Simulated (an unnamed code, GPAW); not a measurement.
# STM contrast on a 6-layer slab of Ni(100)

Wanted: filled- and empty-state images of a 6-layer slab of Ni(100), with its work function.

Calculated with GPAW 26.7.0 and the unnamed code; GPAW, PAW setups; slab in vacuum, in the first sound run; inputs show where later runs differ.

**1. Starting point**

The cell holds 6 atoms: 6 Ni. Cell: a = 2.489 Å, b = 2.489 Å, c = 22.800 Å, α = 90.0°, β = 90.0°, γ = 90.0°. Vacuum lies along c.

**2. Relaxation**

The atoms are relaxed first, since the surface dipole, and with it the work function, follows the positions of the outer layers. The lowest 3 atoms are held at bulk positions and keep their forces.

Contents of run.py:

```python
import json
import numpy as np
from ase import Atoms
from ase.constraints import FixAtoms
from ase.optimize import BFGS
from gpaw import GPAW, PW

slab = Atoms(
    ['Ni', 'Ni', 'Ni', 'Ni', 'Ni', 'Ni'],
    positions=[
        [1.24451, 1.24451, 7.00000],
        [0.00000, 0.00000, 8.76000],
        [1.24451, 1.24451, 10.52000],
        [0.00000, 0.00000, 12.28000],
        [1.24451, 1.24451, 14.04000],
        [0.00000, 0.00000, 15.80000]],
    cell=[[2.48902, 0.0, 0.0], [0.0, 2.48902, 0.0], [0.0, 0.0, 22.8]],
    pbc=[True, True, False],
    magmoms=[0.7, 0.7, 0.7, 0.7, 0.7, 0.7])

slab.calc = GPAW(mode=PW(400), xc='PBE', kpts={'size': (13, 13, 1), 'gamma': True},
                 occupations={'name': 'fermi-dirac', 'width': 0.1}, nbands='160%',
                 convergence={'density': 0.0001}, maxiter=200,
                 poissonsolver={'dipolelayer': 'xy'},
                 symmetry={'tolerance': 1e-3, 'extra_ids': [1, 1, 1, 0, 0, 0]}, txt='slab.txt')
result = {}
slab.set_constraint(FixAtoms([0, 1, 2]))
path = []
opt = BFGS(slab, maxstep=0.2)
opt.attach(lambda: path.append((slab.get_potential_energy(), slab.positions.tolist(), slab.get_forces().tolist())))
result['relaxed'] = bool(opt.run(fmax=0.05, steps=30))
result['path'] = path
energy = slab.get_potential_energy()
fermi = slab.calc.get_fermi_level()
v = slab.calc.get_electrostatic_potential().mean((0, 1)) - fermi
n = slab.calc.get_pseudo_density().mean((0, 1))
L = slab.cell[2, 2]
z = np.arange(len(v)) * L / len(v)
low, high = slab.positions[:, 2].min(), slab.positions[:, 2].max()
below, above = np.interp([low - 4.8, high + 4.8], z, v)
slopes = [np.interp(x, z, np.gradient(v, z)) for x in (low - 4.8, high + 4.8)]
eps = np.array([[slab.calc.get_eigenvalues(k, s) for k in range(len(slab.calc.get_ibz_k_points()))]
                for s in range(slab.calc.get_number_of_spins())]) - fermi
top, bottom = eps[eps < 0].max(), eps[eps > 0].min()
dipole = slab.get_dipole_moment()[2]
print(f'energy {energy:.4f} eV, Fermi level {fermi:.4f} eV, dipole {dipole:.5f} e A')
print(f'potential 4.8 A off the faces, from the Fermi level: lower {below:.4f} eV, upper {above:.4f} eV')
print(f'slope of the potential there: lower {slopes[0]:.5f}, upper {slopes[1]:.5f} eV/A')
print(f'nearest levels on the mesh: {top:.4f} and {bottom:.4f} eV')
print('magnetic moment', round(slab.get_magnetic_moment(), 3))
result.update(energy=energy, fermi=fermi, dipole=dipole, below=below, above=above, slopes=slopes, edges=[top, bottom],
              z=z.tolist(), v=v.tolist(), n=n.tolist(), positions=slab.positions.tolist(),
              forces=slab.get_forces(apply_constraint=False).tolist(), moments=slab.get_magnetic_moments().tolist())
json.dump(result, open('result.json', 'w'))
```

Launch:

```sh
OMP_NUM_THREADS=1 OPENBLAS_NUM_THREADS=1 python run.py
```

Output:

```text
Step          Energy          fmax
BFGS:    0      -41.887485        0.377011
BFGS:    1      -41.890241        0.305746
BFGS:    2      -41.895775        0.098186
BFGS:    3      -41.895901        0.079638
BFGS:    4      -41.896194        0.026889
energy -41.7346 eV, Fermi level 1.3693 eV, dipole -0.00010 e A
potential 4.8 A off the faces, from the Fermi level: lower 4.9492 eV, upper 4.9466 eV
slope of the potential there: lower -0.00039, upper 0.00039 eV/A
nearest levels on the mesh: -0.0065 and 0.0022 eV
magnetic moment 4.052
```

Wall time 24 min (1 thread of Intel Xeon Platinum 8375C at 2.90GHz (Ice Lake), shared host); peak memory 0.37 GiB.

Relaxation path:

```tsv
step	energy less that of the first step (eV)	largest force (eV/Å)
1	0.0000	0.3770
2	-0.0030	0.3057
3	-0.0094	0.0982
4	-0.0095	0.0796
5	-0.0100	0.0269
```

The atoms that moved most (Å):

```tsv
atom	dx	dy	dz	length
Ni5	0.000	0.000	0.029	0.029
Ni6	0.000	0.000	-0.021	0.021
Ni4	0.000	0.000	0.007	0.007
```

Final coordinates:

```xyz
6
Lattice="2.4890 0.0000 0.0000 0.0000 2.4890 0.0000 0.0000 0.0000 22.8000" Properties=species:S:1:pos:R:3
Ni    1.2445    1.2445    7.0000
Ni    0.0000    0.0000    8.7600
Ni    1.2445    1.2445   10.5200
Ni    0.0000    0.0000   12.2870
Ni    1.2445    1.2445   14.0686
Ni    0.0000    0.0000   15.7786
```

This step gave:

* dipole along the normal: -9.92e-5 e·Å
* levels nearest the Fermi level on the mesh: -0.006506, 0.002156 eV from the Fermi level
* upper work function: 4.947 eV
* lower work function: 4.949 eV
* site moments: 0.7743, 0.6932, 0.6777, 0.6757, 0.6944, 0.7712 μB
* sum of the site moments: 4.286 μB

The electrostatic potential energy of an electron (without an applied field's), less the Fermi level, planar mean oscillates, so the rows of the table below give means over windows of 1.74 Å about each position, cut where the curve ends. Its maxima inside the range that stand out by 2 % of the span (Å: eV): 7.9: -2.16, 9.6: -2.28, 11.4: -2.15, 13.2: -2.03, 14.9: -2.72. Its minima: 7.0: -15.7, 8.8: -15.9, 10.6: -15.8, 12.2: -15.8, 14.0: -15.9, 15.7: -15.6.

Table of electrostatic potential energy of an electron (without an applied field's), less the Fermi level, planar mean by z; means over each step:

```tsv
z (Å)	electrostatic potential energy of an electron (without an applied field's), less the Fermi level, planar mean (eV)
0.87	4.95
2.61	4.95
4.35	4.85
6.09	-1.84
7.83	-8.36
9.57	-8.48
11.31	-8.39
13.05	-8.25
14.79	-8.93
16.53	-3.65
18.27	4.81
20.01	4.95
21.75	4.95
```

The pseudo valence density, planar mean by z:

```tsv
z (Å)	pseudo valence density, planar mean (e/Å³)
0.00	0
0.63	0
1.27	0
1.90	0
2.53	1.6e-5
2.96	4.6e-5
3.59	2.3e-4
4.22	0.00119
4.86	0.00602
5.49	0.0305
6.12	0.170
6.76	2.26
7.39	1.34
8.02	0.410
8.44	1.79
9.08	1.78
9.71	0.379
10.34	2.74
10.98	1.00
11.61	0.462
12.24	3.31
12.88	0.588
13.51	0.663
14.14	3.23
14.57	0.852
15.20	0.637
15.83	3.27
16.47	0.331
17.10	0.0496
17.73	0.00980
18.37	0.00193
19.00	3.8e-4
19.63	7.6e-5
20.06	2.5e-5
20.69	5.2e-6
21.32	0
21.96	0
22.59	0
```

Site moment by atom:

```tsv
atom	site moment (μB)
Ni1	0.774
Ni2	0.693
Ni3	0.678
Ni4	0.676
Ni5	0.694
Ni6	0.771
```

The relaxation lowered the energy of the cell by 0.00999 eV (energies extrapolated to zero smearing; the optimiser's log prints free energies). The largest force left on a free atom is 0.027 eV/Å.

**3. Plane waves, PBE**

The work function is the vacuum plateau of the electrostatic potential less the Fermi level; a dipole layer lets the two faces have plateaus of their own.

run.py, as its differences from that of step 2:

```diff
@@ -3,4 +3,3 @@
 from ase import Atoms
-from ase.constraints import FixAtoms
-from ase.optimize import BFGS
+from ase.dft.stm import STM
 from gpaw import GPAW, PW
@@ -13,5 +12,5 @@
         [1.24451, 1.24451, 10.52000],
-        [0.00000, 0.00000, 12.28000],
-        [1.24451, 1.24451, 14.04000],
-        [0.00000, 0.00000, 15.80000]],
+        [-0.00000, 0.00000, 12.28703],
+        [1.24451, 1.24451, 14.06857],
+        [0.00000, 0.00000, 15.77859]],
     cell=[[2.48902, 0.0, 0.0], [0.0, 2.48902, 0.0], [0.0, 0.0, 22.8]],
@@ -22,12 +21,6 @@
                  occupations={'name': 'fermi-dirac', 'width': 0.1}, nbands='160%',
-                 convergence={'density': 0.0001}, maxiter=200,
+                 convergence={'density': 1e-05}, maxiter=200,
                  poissonsolver={'dipolelayer': 'xy'},
-                 symmetry={'tolerance': 1e-3, 'extra_ids': [1, 1, 1, 0, 0, 0]}, txt='slab.txt')
+                 symmetry={'tolerance': 1e-3}, txt='slab.txt')
 result = {}
-slab.set_constraint(FixAtoms([0, 1, 2]))
-path = []
-opt = BFGS(slab, maxstep=0.2)
-opt.attach(lambda: path.append((slab.get_potential_energy(), slab.positions.tolist(), slab.get_forces().tolist())))
-result['relaxed'] = bool(opt.run(fmax=0.05, steps=30))
-result['path'] = path
 energy = slab.get_potential_energy()
@@ -53,2 +46,16 @@
               forces=slab.get_forces(apply_constraint=False).tolist(), moments=slab.get_magnetic_moments().tolist())
+
+# Images need the states of the whole zone, up to time reversal
+slab.calc = slab.calc.fixed_density(symmetry={'point_group': False}, txt='states.txt', nbands='280%',
+                                    convergence={'bands': 'CBM+2.3'})
+stm = STM(slab)
+result['stm'] = []
+for bias in [-1.5, 2.0]:
+    height = high + 3.5
+    current = stm.get_averaged_current(bias, height)
+    x, y, h = stm.scan(bias, current)
+    i, f = divmod(height / L * stm.ldos.shape[2], 1)
+    I = abs((1 - f) * stm.ldos[:, :, int(i)] + f * stm.ldos[:, :, int(i) + 1])
+    print(f'bias {bias} V: mean current at 3.5 A {current:.4e}, corrugation {np.ptp(h):.4f} A')
+    result['stm'].append(dict(bias=bias, current=current, h=(h - high).tolist(), I=I.tolist()))
 json.dump(result, open('result.json', 'w'))
```

Output:

```text
energy -41.7346 eV, Fermi level 1.3692 eV, dipole 0.00013 e A
potential 4.8 A off the faces, from the Fermi level: lower 4.9495 eV, upper 4.9467 eV
slope of the potential there: lower -0.00045, upper 0.00044 eV/A
nearest levels on the mesh: -0.0065 and 0.0021 eV
magnetic moment 4.052
bias -1.5 V: mean current at 3.5 A 1.6359e-04, corrugation 0.0300 A
bias 2.0 V: mean current at 3.5 A 3.7358e-04, corrugation 0.0377 A
```

Elapsed: 21 min, on 1 thread; peak memory 1.4 GiB.

Numbers from this step:

```
dipole along the normal                    : 1.31e-4 e·Å
levels nearest the Fermi level on the mesh : -0.006489, 0.002115 eV from the Fermi level
site moments                               : 0.7744, 0.6934, 0.6781, 0.6757, 0.6940, 0.7711 μB
corrugation -1.5                           : 0.03004 Å
corrugation 2                              : 0.03766 Å
sum of the site moments                    : 4.287 μB
```

Table of electrostatic potential energy of an electron (without an applied field's), less the Fermi level, planar mean by z:

```tsv
z (Å)	electrostatic potential energy of an electron (without an applied field's), less the Fermi level, planar mean (eV)
0.0	4.95
0.5	4.95
1.0	4.95
1.5	4.95
2.0	4.95
2.5	4.95
3.0	4.95
3.5	4.94
4.0	4.93
4.5	4.88
5.0	4.71
5.5	4.08
6.0	1.82
6.5	-6.04
7.0	-15.6
7.5	-6.45
8.0	-2.65
8.5	-12.4
9.0	-12.9
9.5	-2.86
10.0	-6.25
10.5	-15.7
11.0	-7.10
11.5	-2.45
12.0	-11.8
12.5	-13.4
13.0	-3.02
13.5	-5.21
14.0	-15.5
14.5	-8.39
15.0	-2.86
15.5	-11.9
16.0	-13.0
16.5	-1.49
17.0	3.18
17.5	4.45
18.0	4.81
18.5	4.91
19.0	4.94
19.5	4.94
20.0	4.95
20.5	4.95
21.0	4.95
21.5	4.95
22.0	4.95
22.5	4.95
```

Pseudo valence density, planar mean against z:

(Unchanged from step 2.)

Tip height over the top atom over a1 and a2. Sample bias -1.5 V, constant current at the mean current 3.5 Å over the top atom.

Values in Å, 12 rows by 12 columns:
```
3.515 3.516 3.516 3.511 3.501 3.494 3.493 3.494 3.501 3.511 3.516 3.516
3.515 3.516 3.515 3.509 3.499 3.492 3.490 3.492 3.499 3.509 3.515 3.516
3.511 3.511 3.509 3.503 3.495 3.489 3.488 3.489 3.495 3.503 3.509 3.511
3.502 3.501 3.499 3.495 3.490 3.487 3.486 3.487 3.490 3.495 3.499 3.501
3.495 3.494 3.492 3.489 3.487 3.486 3.486 3.486 3.487 3.489 3.492 3.494
3.493 3.493 3.490 3.488 3.486 3.486 3.487 3.486 3.486 3.488 3.490 3.493
3.495 3.494 3.492 3.489 3.487 3.486 3.486 3.486 3.487 3.489 3.492 3.494
3.502 3.501 3.499 3.495 3.490 3.487 3.486 3.487 3.490 3.495 3.499 3.501
3.511 3.511 3.509 3.503 3.495 3.489 3.488 3.489 3.495 3.503 3.509 3.511
3.515 3.516 3.515 3.509 3.499 3.492 3.490 3.492 3.499 3.509 3.515 3.516
3.515 3.516 3.516 3.511 3.501 3.494 3.493 3.494 3.501 3.511 3.516 3.516
3.514 3.515 3.515 3.511 3.502 3.495 3.493 3.495 3.502 3.511 3.515 3.515
```
Columns: a1 from 0 to 0.917; rows upwards: a2 from 0 to 0.917.

Local density of states summed over the bias window over a1 and a2. Sample bias -1.5 V, constant height 3.5 Å over the top atom.

Ten even steps from '0' (1.59 × 1e-4 arbitrary) to '9' (1.70 × 1e-4 arbitrary):
```
999742224799
999741114799
877520002577
444210001244
221000000012
221000000012
221000000012
444210001244
877520002577
999741114799
999742224799
999842224899
```
Columns: a1 from 0 to 0.917; rows upwards: a2 from 0 to 0.917.

Tip height over the top atom over a1 and a2. Sample bias 2 V, constant current at the mean current 3.5 Å over the top atom.

Ten even steps from '_' (3.480 Å) to '@' (3.517 Å):
```
@@%%####**++==++**####%%
%%####**++======++**####
####**++====--====++**##
****++==--::::::--==++**
++++====::..__..::====++
======--::______::--====
++++====::..__..::====++
****++==--::::::--==++**
####**++====--====++**##
%%####**++======++**####
@@%%####**++==++**####%%
@@@@%%##**++==++**##%%@@
```
Columns: a1 from 0 to 0.917; rows upwards: a2 from 0 to 0.917.

Local density of states summed over the bias window over a1 and a2. Sample bias 2 V, constant height 3.5 Å over the top atom.

Values in units of 1e-4 arbitrary, 12 rows by 12 columns:
```
3.8 3.8 3.8 3.8 3.8 3.7 3.7 3.7 3.8 3.8 3.8 3.8
3.8 3.8 3.8 3.8 3.7 3.7 3.7 3.7 3.7 3.8 3.8 3.8
3.8 3.8 3.8 3.7 3.7 3.7 3.7 3.7 3.7 3.7 3.8 3.8
3.8 3.8 3.7 3.7 3.7 3.7 3.7 3.7 3.7 3.7 3.7 3.8
3.7 3.7 3.7 3.7 3.7 3.6 3.6 3.6 3.7 3.7 3.7 3.7
3.7 3.7 3.7 3.7 3.7 3.6 3.6 3.6 3.7 3.7 3.7 3.7
3.7 3.7 3.7 3.7 3.7 3.6 3.6 3.6 3.7 3.7 3.7 3.7
3.8 3.8 3.7 3.7 3.7 3.7 3.7 3.7 3.7 3.7 3.7 3.8
3.8 3.8 3.8 3.7 3.7 3.7 3.7 3.7 3.7 3.7 3.8 3.8
3.8 3.8 3.8 3.8 3.7 3.7 3.7 3.7 3.7 3.8 3.8 3.8
3.8 3.8 3.8 3.8 3.8 3.7 3.7 3.7 3.8 3.8 3.8 3.8
3.9 3.8 3.8 3.8 3.8 3.7 3.7 3.7 3.8 3.8 3.8 3.8
```
Columns: a1 from 0 to 0.917; rows upwards: a2 from 0 to 0.917.

Force by atom:

```tsv
atom	x (eV/Å)	y (eV/Å)	z (eV/Å)	size
Ni1	0.000	0.000	0.265	0.265
Ni2	0.000	0.000	-0.374	0.374
Ni3	0.000	0.000	0.068	0.068
Ni4	0.000	0.000	0.024	0.024
Ni5	0.000	0.000	0.019	0.019
Ni6	0.000	0.000	-0.003	0.003
```

The potential is flat to 4.5e-4 eV/Å where it is read, so the vacuum is wide enough.

(Part 1 of 2 ends here.)

[Logs are printed without paths, hosts, clocks, repeated set-up lines and the standing remarks that a program may print on its own settings, such as how far it seeks lower states.]

[Hosts, paths, dates, database ids (printed as entryN), source tags and the programs' standing remarks are cut or masked in the printed files.]
